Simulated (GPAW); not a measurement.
**Work function of B/Cu(110) at several levels**

The cell holds 6 atoms: 5 Cu and 1 B. Its edges and angles: a = 3.610 Å, b = 2.553 Å, c = 21.605 Å, α = 90.0°, β = 90.0°, γ = 90.0°. Vacuum lies along c.

```
method                              : GPAW, PAW setups; slab in vacuum (and 2 further levels or steps)
program                             : GPAW 26.7.0
settings of one run                 : mode pw, cutoff 500 eV, PBE, k mesh (9, 12), fermi-dirac smearing, smearing width 0.1 eV, nbands 200, dipole on, probe 5.8 Å
cost                                : 10 runs, 2.5 h in all on 1 thread of Arm Neoverse V1, shared host (the runs of this entry)
notes                               : The in-plane lattice was kept as typed, which isn’t the functional’s own and leaves some strain; spin-orbit coupling and temperature are left out.
work function, upper and lower face : 5.202 and 4.432 eV
dipole along the normal             : -0.0392 e Å
```

With plane waves and PBE the work function is 5.20 eV on the upper face and 4.43 eV on the lower. The two faces differ by 0.77 eV, the step that the slab's dipole makes (e p/(ε0 A) gives 0.77 eV), so the dipole layer is needed.

[Logs are printed without paths, hosts, clocks, repeated set-up lines and the standing remarks that a program may print on its own settings, such as how far it seeks lower states.]

[Hosts, paths, dates, database ids (printed as entryN), source tags and the programs' standing remarks are cut or masked in the printed files.]
